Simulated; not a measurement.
## Y on Ir(100): change of the work function

Wanted: Δφ(θ) for Y/Ir(100), starting from the bridge site.

Program: an electronic-structure code. Level of theory: plane-wave DFT, PBE-D3(BJ), built-in PAW. Results are calculated unless marked as measured.

**1. Starting point**

The cell holds 4 atoms: 4 Ir. Cell: a = 2.715 Å, b = 2.715 Å, c = 23.760 Å, α = 90.0°, β = 90.0°, γ = 90.0°. Vacuum lies along c.

Coordinates:

```cif
data_structure
_symmetry_space_group_name_H-M 'P 1'
_symmetry_Int_Tables_number 1
_cell_length_a 2.7153
_cell_length_b 2.7153
_cell_length_c 23.7600
_cell_angle_alpha 90.000
_cell_angle_beta 90.000
_cell_angle_gamma 90.000
_cell_volume 175.18
loop_
_atom_site_label
_atom_site_type_symbol
_atom_site_fract_x
_atom_site_fract_y
_atom_site_fract_z
_atom_site_occupancy
Ir1 Ir 0.50000 0.50000 0.37879 1
Ir2 Ir 0.00000 0.00000 0.45960 1
Ir3 Ir 0.50000 0.50000 0.54040 1
Ir4 Ir 0.00000 0.00000 0.62121 1
```

**2. The clean slab**

The bare slab comes first, as the zero from which every change is counted. The two lowest layers are held at bulk places and the upper ones relax. The dipole correction removes the false field that a one-sided slab makes across the periodic vacuum, so each face gets a flat vacuum level of its own.

Contents of input.yaml:

```yaml
crystal:
  lattice:
    - [2.7152900398, 0.0, 0.0]
    - [0.0, 2.7152900398, 0.0]
    - [0.0, 0.0, 23.76]
  atoms:
    - { symbol: Ir, position: [0.5, 0.5, 0.3787878788] }
    - { symbol: Ir, position: [0.0, 0.0, 0.4595959596] }
    - { symbol: Ir, position: [0.5, 0.5, 0.5404040404] }
    - { symbol: Ir, position: [0.0, 0.0, 0.6212121212] }
kpoints:
  mp_grid: { grid: [11, 11, 1] }
hamiltonian:
  xc: pbe
  dispersion: d3bj
scf:
  occupations: { method: fermi_dirac, width: 0.1 }
  convergence: { dr2_threshold: 1.0e-08 }
efield:
  axis: 3
  dipole_correction: true
  ramp_position: 0.97
  ramp_width: 0.06
relax:
  f_tol: 0.02
  max_steps: 60
  constraints: [{ sites: [0, 1] }]
output:
  write_potential: true
  write_density: true
  volumetric_format: npy
```

Command:

```console
$ dft run input.yaml --threads 4 --pin off --max-ram 12288MiB --backend cpu --events-out ev --progress --plain --runs-dir out
```

Numbers of over 12 decimals in the logs are rounded to 6 here.

Output:

```text
Engine: dft, aarch64-unknown-linux-gnu
Pseudopotentials: kind: paw
Pseudopotential: Ir, paw, valence charge 17, recommended cutoff 420 eV (normal), Ir.paw
Functional definition: PBE
  parameter kappa = 0.804
  parameter beta = 0.066725
  exchange = pbe_x(kappa = kappa, mu = beta*pi^2/3)
  correlation = pbe_c(beta = beta)
Crystal: 4 atoms, lattice volume = 175.178 Å³
Basis set: ecut = 420 eV, 3491 PW (Γ), exchange–correlation on 40×40×320 points (8 copies of the dense FFT grid, shifted against one another)
Bands: 41, of which v1, the nominal top of the filled ones, is band 34 counted from 1 (33 counted from 0)
Symmetry: 8 space group operations
k-points: 21 of 121
Non-local potential: Ir, projectors of the file, l = 0: 3, l = 1: 2, l = 2: 2, l = 3: 1
PAW form: soft (Blöchl's): semilocal exchange-correlation on the pseudo side does not see the compensation charge
PAW one-centre angular grid: Ir, 590 points (default); XC on 64 Gauss nodes
Initial density: superposition of atomic densities (neutral atoms: chi_scale 0, normalization atom), corrected by the library's trained network
Initial wavefunctions: pseudopotential atomic-orbital guess
Functional: x = pbe(κ = 0.804, μ = 0.219515), c = pbe(β = 0.066725)
SCF iter   1: F=—  HF=-47740.618193 eV  |F-HF|=—  |Δ(HF+E_count)|=         —  Δρ=7.02e-3  dr2=6.47e-1  ethr=1.77e-3  p=0.000 e·Å  D=3.95e-14 V/Å  ΔV_dip=-0.00 eV  dr2_dipole=9.02e-7  V_vac-E_F(+/−)=5.13/5.13 eV  ⟨swp⟩=8.0  Hψ=3854  notcnv=0
efield: sawtooth ramp at fractional position 0.9700 (set: `efield.ramp_position`, or a place that a band, a saddle search or an elastic batch's reference lends), width 0.0600; the density the first Hamiltonian is built on has a dipole p = 0.000 e·Å; the dipole correction subtracts the counter field D = 3.95e-14 V/Å, which shifts the + side's vacuum level by -0.00 eV against the − side's; the planar-averaged density in the ramp window peaks in size at 9.4e-7 e/Å³
preconditioner: auto → LDOS  [metal: Δε(μ)=0.019 eV  Ē_g=5.964 eV  σ=0.100 eV  W_gap=0.05  n_scr=28 (ndim 8)  ℏωp=16.8 eV  f_vac=0.604  D(μ)=5.51/eV (n_scr^D=38)  β→1.0]
SCF iter   2: F=—  HF=-47740.598576 eV  |F-HF|=—  |Δ(HF+E_count)|=   1.96e-2  Δρ=3.60e-3  dr2=3.62e-2  ethr=9.52e-4  p=-0.000 e·Å  D=-5.24e-5 V/Å  ΔV_dip=0.00 eV  dr2_dipole=8.06e-7  V_vac-E_F(+/−)=5.47/5.47 eV  ⟨swp⟩=2.4  Hψ=1196  notcnv=0  defer=1
SCF iter   3: F=—  HF=-47740.598027 eV  |F-HF|=—  |Δ(HF+E_count)|=   5.49e-4  Δρ=2.20e-3  dr2=2.18e-2  ethr=5.32e-5  p=-0.000 e·Å  D=-8.48e-6 V/Å  ΔV_dip=0.00 eV  dr2_dipole=7.94e-8  V_vac-E_F(+/−)=5.45/5.45 eV  ⟨swp⟩=3.1  Hψ=1782  notcnv=0  defer=1
SCF iter   4: F=—  HF=-47740.593941 eV  |F-HF|=—  |Δ(HF+E_count)|=   4.09e-3  Δρ=3.44e-4  dr2=3.36e-4  ethr=3.20e-5  p=-0.000 e·Å  D=-1.22e-5 V/Å  ΔV_dip=0.00 eV  dr2_dipole=3.89e-8  V_vac-E_F(+/−)=5.51/5.51 eV  ⟨swp⟩=2.0  Hψ=1265  notcnv=0  defer=1
SCF iter   5: F=—  HF=-47740.593953 eV  |F-HF|=—  |Δ(HF+E_count)|=   1.26e-5  Δρ=1.58e-4  dr2=1.77e-4  ethr=4.94e-7  p=-0.000 e·Å  D=-6.35e-6 V/Å  ΔV_dip=0.00 eV  dr2_dipole=6.19e-9  V_vac-E_F(+/−)=5.53/5.53 eV  ⟨swp⟩=3.0  Hψ=1658  notcnv=0  defer=1
SCF iter   6: F=—  HF=-47740.593934 eV  |F-HF|=—  |Δ(HF+E_count)|=   1.93e-5  Δρ=5.79e-5  dr2=8.80e-6  ethr=2.60e-7  p=-0.000 e·Å  D=-8.23e-7 V/Å  ΔV_dip=0.00 eV  dr2_dipole=2.86e-10  V_vac-E_F(+/−)=5.55/5.55 eV  ⟨swp⟩=2.0  Hψ=1260  notcnv=0  defer=1
SCF iter   7: F=—  HF=-47740.593975 eV  |F-HF|=—  |Δ(HF+E_count)|=   4.15e-5  Δρ=1.69e-5  dr2=6.58e-7  ethr=1.29e-8  p=-0.000 e·Å  D=-2.67e-7 V/Å  ΔV_dip=0.00 eV  dr2_dipole=1.72e-10  V_vac-E_F(+/−)=5.55/5.55 eV  ⟨swp⟩=2.8  Hψ=1533  notcnv=0  defer=1
SCF iter   8: F=—  HF=-47740.593977 eV  |F-HF|=—  |Δ(HF+E_count)|=   1.75e-6  Δρ=5.60e-6  dr2=7.29e-8  ethr=9.67e-10  p=-0.000 e·Å  D=-9.17e-8 V/Å  ΔV_dip=0.00 eV  dr2_dipole=1.41e-11  V_vac-E_F(+/−)=5.55/5.55 eV  ⟨swp⟩=2.4  Hψ=1435  notcnv=0  defer=1
SCF iter   9: F=-47740.593977 eV  HF=-47740.593977 eV  |F-HF|=1.85e-8  |Δ(HF+E_count)|=   9.74e-8  Δρ=1.56e-6  dr2=4.84e-9  ethr=1.47e-11  p=-0.000 e·Å  D=-5.29e-8 V/Å  ΔV_dip=0.00 eV  dr2_dipole=1.64e-12  V_vac-E_F(+/−)=5.55/5.55 eV  ⟨swp⟩=11.0  Hψ=6817  notcnv=0
SCF 1 converged in 9 iterations: F = -47740.593977 eV  dr2 = 4.84e-9
  greatest PAW one-centre occupation: 1.000 electrons in one spin orbital (limit 2), on the Ir atom at site 1 (counted from 0), in its partial waves of l = 0
relax step   1: F+E_penalty+E_count = -47740.59397724 eV  Δ(F+E_penalty+E_count) = +0.000e0 eV  max|allowed force component| = 7.664e-1 eV/Å  Δτ_max = 0.0000 Å  (9 SCF iters, accepted)
Initial density: handed on by an earlier stage of this run
Initial wavefunctions: those handed on with the density
iter 1 solved again at ethr=1.42e-3 eV; its pass at ethr=3.10e-3 eV (dr2=9.63e-1 eV) is discarded
SCF iter   1: F=—  HF=-47740.604930 eV  |F-HF|=—  |Δ(HF+E_count)|=         —  Δρ=8.12e-3  dr2=7.90e-1  ethr=1.42e-3  p=-0.000 e·Å  D=-3.16e-7 V/Å  ΔV_dip=0.00 eV  dr2_dipole=2.46e-1  V_vac-E_F(+/−)=5.51/5.51 eV  ⟨swp⟩=1.3  Hψ=3197  notcnv=0  defer=1
efield: sawtooth ramp at fractional position 0.9700 (set: `efield.ramp_position`, or a place that a band, a saddle search or an elastic batch's reference lends), width 0.0600; the density the first Hamiltonian is built on has a dipole p = -0.000 e·Å; the dipole correction subtracts the counter field D = -3.16e-7 V/Å, which shifts the + side's vacuum level by +0.00 eV against the − side's; the planar-averaged density in the ramp window peaks in size at 9.5e-7 e/Å³
preconditioner: auto → LDOS  [metal: Δε(μ)=0.028 eV  Ē_g=6.186 eV  σ=0.100 eV  W_gap=0.07  n_scr=28 (ndim 8)  ℏωp=16.8 eV  f_vac=0.610  D(μ)=5.61/eV (n_scr^D=38)  β→1.0]
SCF iter   2: F=—  HF=-47740.592214 eV  |F-HF|=—  |Δ(HF+E_count)|=   1.27e-2  Δρ=3.46e-3  dr2=6.38e-2  ethr=1.16e-3  p=0.003 e·Å  D=3.08e-3 V/Å  ΔV_dip=-0.07 eV  dr2_dipole=3.73e-3  V_vac-E_F(+/−)=5.50/5.57 eV  ⟨swp⟩=2.1  Hψ=1425  notcnv=0  defer=1
SCF iter   3: F=—  HF=-47740.580663 eV  |F-HF|=—  |Δ(HF+E_count)|=   1.16e-2  Δρ=1.34e-3  dr2=7.60e-3  ethr=9.38e-5  p=0.001 e·Å  D=8.80e-4 V/Å  ΔV_dip=-0.02 eV  dr2_dipole=6.59e-4  V_vac-E_F(+/−)=5.54/5.56 eV  ⟨swp⟩=2.6  Hψ=1561  notcnv=0  defer=1
SCF iter   4: F=—  HF=-47740.578855 eV  |F-HF|=—  |Δ(HF+E_count)|=   1.81e-3  Δρ=2.68e-4  dr2=2.00e-4  ethr=1.12e-5  p=0.001 e·Å  D=1.35e-3 V/Å  ΔV_dip=-0.03 eV  dr2_dipole=7.67e-7  V_vac-E_F(+/−)=5.53/5.56 eV  ⟨swp⟩=2.9  Hψ=1603  notcnv=0  defer=1
[...]
SCF iter   3: F=—  HF=-47740.623504 eV  |F-HF|=—  |Δ(HF+E_count)|=   4.76e-4  Δρ=1.23e-3  dr2=6.15e-3  ethr=1.30e-5  p=0.001 e·Å  D=5.21e-4 V/Å  ΔV_dip=-0.01 eV  dr2_dipole=2.76e-5  V_vac-E_F(+/−)=5.56/5.57 eV  ⟨swp⟩=2.7  Hψ=1765  notcnv=0  defer=1
SCF iter   4: F=—  HF=-47740.621765 eV  |F-HF|=—  |Δ(HF+E_count)|=   1.74e-3  Δρ=1.74e-4  dr2=1.06e-4  ethr=4.65e-6  p=0.000 e·Å  D=7.28e-5 V/Å  ΔV_dip=-0.00 eV  dr2_dipole=3.80e-6  V_vac-E_F(+/−)=5.56/5.56 eV  ⟨swp⟩=2.2  Hψ=1560  notcnv=0  defer=1
SCF iter   5: F=—  HF=-47740.621777 eV  |F-HF|=—  |Δ(HF+E_count)|=   1.13e-5  Δρ=5.85e-5  dr2=9.37e-6  ethr=8.01e-8  p=0.000 e·Å  D=2.98e-4 V/Å  ΔV_dip=-0.01 eV  dr2_dipole=1.46e-7  V_vac-E_F(+/−)=5.56/5.56 eV  ⟨swp⟩=3.0  Hψ=1672  notcnv=0  defer=1
SCF iter   6: F=—  HF=-47740.621806 eV  |F-HF|=—  |Δ(HF+E_count)|=   2.93e-5  Δρ=1.85e-5  dr2=1.43e-6  ethr=7.08e-9  p=0.000 e·Å  D=4.54e-4 V/Å  ΔV_dip=-0.01 eV  dr2_dipole=1.45e-8  V_vac-E_F(+/−)=5.55/5.57 eV  ⟨swp⟩=2.5  Hψ=1414  notcnv=0  defer=1
SCF iter   7: F=—  HF=-47740.621807 eV  |F-HF|=—  |Δ(HF+E_count)|=   1.38e-6  Δρ=6.78e-6  dr2=1.71e-7  ethr=1.08e-9  p=0.001 e·Å  D=5.22e-4 V/Å  ΔV_dip=-0.01 eV  dr2_dipole=6.54e-10  V_vac-E_F(+/−)=5.55/5.57 eV  ⟨swp⟩=2.9  Hψ=1514  notcnv=0  defer=1
SCF iter   8: F=—  HF=-47740.621807 eV  |F-HF|=—  |Δ(HF+E_count)|=   2.64e-8  Δρ=2.24e-6  dr2=1.41e-8  ethr=1.30e-10  p=0.001 e·Å  D=5.67e-4 V/Å  ΔV_dip=-0.01 eV  dr2_dipole=4.57e-9  V_vac-E_F(+/−)=5.55/5.57 eV  ⟨swp⟩=2.5  Hψ=1376  notcnv=0  defer=1
SCF iter   9: F=-47740.621807 eV  HF=-47740.621807 eV  |F-HF|=1.07e-8  |Δ(HF+E_count)|=   7.20e-8  Δρ=6.58e-7  dr2=1.93e-9  ethr=7.56e-12  p=0.001 e·Å  D=5.83e-4 V/Å  ΔV_dip=-0.01 eV  dr2_dipole=1.55e-10  V_vac-E_F(+/−)=5.55/5.57 eV  ⟨swp⟩=10.5  Hψ=6229  notcnv=0
SCF 3 converged in 9 iterations: F = -47740.621807 eV  dr2 = 1.93e-9
relax step   3: F+E_penalty+E_count = -47740.62180748 eV  Δ(F+E_penalty+E_count) = -2.783e-2 eV  max|allowed force component| = 1.221e-1 eV/Å  Δτ_max = 0.0570 Å  (9 SCF iters, accepted)
SCF iter   1: F=—  HF=-47740.622366 eV  |F-HF|=—  |Δ(HF+E_count)|=         —  Δρ=4.33e-4  dr2=1.54e-3  ethr=2.75e-5  p=0.001 e·Å  D=5.83e-4 V/Å  ΔV_dip=-0.01 eV  dr2_dipole=4.41e-4  V_vac-E_F(+/−)=5.55/5.57 eV  ⟨swp⟩=2.0  Hψ=1675  notcnv=0  defer=1
efield: sawtooth ramp at fractional position 0.9700 (set: `efield.ramp_position`, or a place that a band, a saddle search or an elastic batch's reference lends), width 0.0600; the density the first Hamiltonian is built on has a dipole p = 0.001 e·Å; the dipole correction subtracts the counter field D = 5.83e-4 V/Å, which shifts the + side's vacuum level by -0.01 eV against the − side's; the planar-averaged density in the ramp window peaks in size at 3.7e-6 e/Å³
preconditioner: auto → LDOS  [metal: Δε(μ)=0.026 eV  Ē_g=6.072 eV  σ=0.100 eV  W_gap=0.06  n_scr=28 (ndim 8)  ℏωp=16.8 eV  f_vac=0.605  D(μ)=5.70/eV (n_scr^D=38)  β→1.0]
SCF iter   2: F=—  HF=-47740.622337 eV  |F-HF|=—  |Δ(HF+E_count)|=   2.83e-5  Δρ=2.16e-4  dr2=1.99e-4  ethr=2.26e-6  p=0.000 e·Å  D=4.31e-4 V/Å  ΔV_dip=-0.01 eV  dr2_dipole=2.90e-6  V_vac-E_F(+/−)=5.55/5.56 eV  ⟨swp⟩=2.0  Hψ=1399  notcnv=0  defer=1
SCF iter   3: F=—  HF=-47740.622293 eV  |F-HF|=—  |Δ(HF+E_count)|=   4.47e-5  Δρ=4.84e-5  dr2=1.04e-5  ethr=2.92e-7  p=0.001 e·Å  D=5.34e-4 V/Å  ΔV_dip=-0.01 eV  dr2_dipole=1.54e-6  V_vac-E_F(+/−)=5.55/5.56 eV  ⟨swp⟩=2.6  Hψ=1408  notcnv=0  defer=1
SCF iter   4: F=—  HF=-47740.622297 eV  |F-HF|=—  |Δ(HF+E_count)|=   4.80e-6  Δρ=1.87e-5  dr2=1.40e-6  ethr=1.52e-8  p=0.001 e·Å  D=5.42e-4 V/Å  ΔV_dip=-0.01 eV  dr2_dipole=2.41e-7  V_vac-E_F(+/−)=5.55/5.56 eV  ⟨swp⟩=2.9  Hψ=1583  notcnv=0  defer=1
SCF iter   5: F=—  HF=-47740.622306 eV  |F-HF|=—  |Δ(HF+E_count)|=   9.06e-6  Δρ=4.46e-6  dr2=7.51e-8  ethr=2.05e-9  p=0.001 e·Å  D=5.49e-4 V/Å  ΔV_dip=-0.01 eV  dr2_dipole=6.55e-9  V_vac-E_F(+/−)=5.55/5.56 eV  ⟨swp⟩=2.3  Hψ=1372  notcnv=0  defer=1
SCF iter   6: F=-47740.622307 eV  HF=-47740.622307 eV  |F-HF|=3.77e-8  |Δ(HF+E_count)|=   1.44e-7  Δρ=1.64e-6  dr2=8.67e-9  ethr=1.47e-11  p=0.001 e·Å  D=5.59e-4 V/Å  ΔV_dip=-0.01 eV  dr2_dipole=7.35e-11  V_vac-E_F(+/−)=5.55/5.56 eV  ⟨swp⟩=11.0  Hψ=6800  notcnv=0
SCF 4 converged in 6 iterations: F = -47740.622307 eV  dr2 = 8.67e-9
relax step   4: F+E_penalty+E_count = -47740.62230663 eV  Δ(F+E_penalty+E_count) = -4.992e-4 eV  max|allowed force component| = 3.871e-3 eV/Å  Δτ_max = 0.0051 Å  (6 SCF iters, accepted)
NSCF: frozen V_eff on 21 k-points
the band table was solved once a step of the walk had ended and its energy, with any forces and stress, was formed, with the checks that follow a solve (4241 applications of the Hamiltonian). They found nothing against the state; the energy, forces and stress were not computed again (output.eigenvalues in the input reference)
WARN: The output density's exchange-correlation potential varies sharply where the density is thin. Do not read a vacuum level from v_tot or v_xc, or from such a field of the output density. On a cell that repeats whose density bears no net charge and no dipole along the vacuum's axis use v_es (v_loc + v_h of the components); under efield.dipole_correction with no amplitude use v_es + v_field, which holds any externa [...]
SCF converged after 6 iterations
Free energy (F): -47740.622307 eV
Harris-Foulkes:  -47740.622307 eV  (|F-HF|=3.77e-8)
Internal energy: -47740.437946 eV  (E = F + TS)
E sigma→0 (E₀):  -47740.530126 eV
Entropy (-TS):   -0.184361 eV (-46.090 meV/atom)
Fermi energy:    4.540884 eV
Dipole field:    D = 0.000572 V/Å  (p = 0.000553 e·Å, saw-weighted, corrected)
Work function:   Φ+ = 5.5504 eV   Φ− = 5.5640 eV
Levels:          The Fermi level and band energies are counted from a zero that moves with the ramp; work functions are not
--- Per-component energies (eV) ---
  E_band       = -1743.644965
  E_kinetic    = 2486.524480
  E_local      = -109595.021263  (includes V_loc(G=0)·N_el)
  E_nonlocal   = 292.662245
  E_hartree    = 53597.410630
  E_xc         = -1067.672742
  E_vxc        = -1194.568704  (∫ρ·V_xc dr)
  E_paw        = -36893.948072  (= ΣΔE_a)
  E_vpaw       = -928.047024  (= ΣTr[D̂ρ^β])
  E_aug_tail   = 0.000225  (compensation charges beyond the density's cutoff)
  E_efield     = 0.000000  (sawtooth field / dipole correction)
  E_vefield    = 0.000302  (∫n·V_field dr)
  E_ewald      = 43441.648012
  E_disp       = -2.041462  (pairwise vdW)
  E_smearing   = -0.184361  (= −TS)
  E_closure    = -0.000000  (closes the sum)
  Σ components = -47740.622307   (vs F -47740.622307, Δ=0.00e0)
--- Forces (eV/Å), atoms counted from 1 ---
  atom   1  Ir     0.00000000     0.00000000     0.75152774
  atom   2  Ir     0.00000000     0.00000000    -0.75564073
  atom   3  Ir     0.00000000     0.00000000     0.00387113
  atom   4  Ir     0.00000000     0.00000000     0.00024351
  max |Σ_I F_I| component: 1.65e-6 eV/Å
--- Band table (eV; the first three rows and the last of 21) ---
  k-point 0: bands = [... 30 lower, 3.2233, 3.6205, 4.3713, 4.4471, 4.4471, 4.6743, 5.3352, 5.5944, ... 3 higher]
  k-point 1: bands = [... 30 lower, 3.2486, 3.5702, 3.5766, 3.8093, 4.6150, 4.8439, 5.0584, 5.4224, ... 3 higher]
  k-point 2: bands = [... 30 lower, 3.1000, 3.3251, 3.4309, 3.4580, 4.3994, 4.6757, 4.7329, 5.3948, ... 3 higher]
  k-point 20: bands = [... 30 lower, 4.9697, 5.0407, 5.5292, 5.8196, 6.3468, 6.5466, 7.4447, 8.7953, ... 3 higher]
--- Relaxed structure (4 steps of the walk, 3 accepted, 0 SCFs on fresh bases) ---
  F+E_penalty+E_count = -47740.62230663 eV   max|allowed force component| = 3.871e-3 eV/Å
  atoms:
    - { symbol: Ir, position: [0.5, 0.5, 0.3787878788] }
    - { symbol: Ir, position: [0.0, 0.0, 0.4595959596] }
    - { symbol: Ir, position: [0.5, 0.5, 0.541325] }
    - { symbol: Ir, position: [0, 0.0, 0.618986] }
```

Elapsed: 16 s, on 4 threads of Arm Neoverse V1, shared host; peak memory 0.49 GiB.

Step by step:

| step | energy less that of the first step (eV) | largest force component (eV/Å) |
| --- | --- | --- |
| 1 | 0.0000 | 0.7664 |
| 2 | 0.0150 | 1.0905 |
| 3 | -0.0278 | 0.1221 |
| 4 | -0.0283 | 0.0039 |

Relaxation step 2 was tried and not accepted.

The run keeps the 8 symmetry operations that it works with, so distortions that break them were not tested.

The atoms that moved most (Å):

| atom | dx | dy | dz | length |
| --- | --- | --- | --- | --- |
| Ir4 | 0.000 | 0.000 | -0.053 | 0.053 |
| Ir3 | 0.000 | 0.000 | 0.022 | 0.022 |

This step gave:

| Property | Result |
| --- | --- |
| energy at zero smearing | -47740.5301 eV |
| work function, upper face | 5.550 eV |
| dipole along the normal | 5.53e-4 e·Å |

Running mean over 1.92 Å of the planar mean; the ramp of the sawtooth is left out. The electron's electrostatic potential energy less the Fermi level by z:

| z (Å) | electron's electrostatic potential energy less the Fermi level (eV) |
| --- | --- |
| 3.0 | 5.56 |
| 3.5 | 5.56 |
| 4.0 | 5.56 |
| 4.5 | 5.56 |
| 5.0 | 5.56 |
| 5.5 | 5.55 |
| 6.0 | 5.51 |
| 6.5 | 5.35 |
| 7.0 | 4.74 |
| 7.5 | 2.22 |
| 8.0 | -3.51 |
| 8.5 | -9.50 |
| 9.0 | -12.3 |
| 9.5 | -13.0 |
| 10.0 | -13.2 |
| 10.5 | -13.3 |
| 11.0 | -13.4 |
| 11.5 | -13.3 |
| 12.0 | -13.3 |
| 12.5 | -13.5 |
| 13.0 | -13.8 |
| 13.5 | -14.2 |
| 14.0 | -14.0 |
| 14.5 | -13.2 |
| 15.0 | -11.3 |
| 15.5 | -6.27 |
| 16.0 | 0.122 |
| 16.5 | 4.07 |
| 17.0 | 5.17 |
| 17.5 | 5.45 |
| 18.0 | 5.53 |
| 18.5 | 5.54 |
| 19.0 | 5.55 |
| 19.5 | 5.55 |
| 20.0 | 5.55 |
| 20.5 | 5.55 |

The relaxation took 4 steps and lowered the energy by 0.028 eV; the largest force on the free atoms ends at 0.0039 eV/Å.

The work function of the upper face is 5.55 eV.

(Continued in part 2 of 5.)

[Logs are printed without paths, hosts, clocks, repeated set-up lines and the standing remarks that a program may print on its own settings, such as how far it seeks lower states.]

[Hosts, paths, dates, database ids (printed as entryN), source tags and the programs' standing remarks are cut or masked in the printed files.]

[Maps of the electrostatic potential energy from the program leave out the sawtooth potential of an applied field or a dipole correction, so their vacuum need not be flat; planar profiles and work functions include it.]
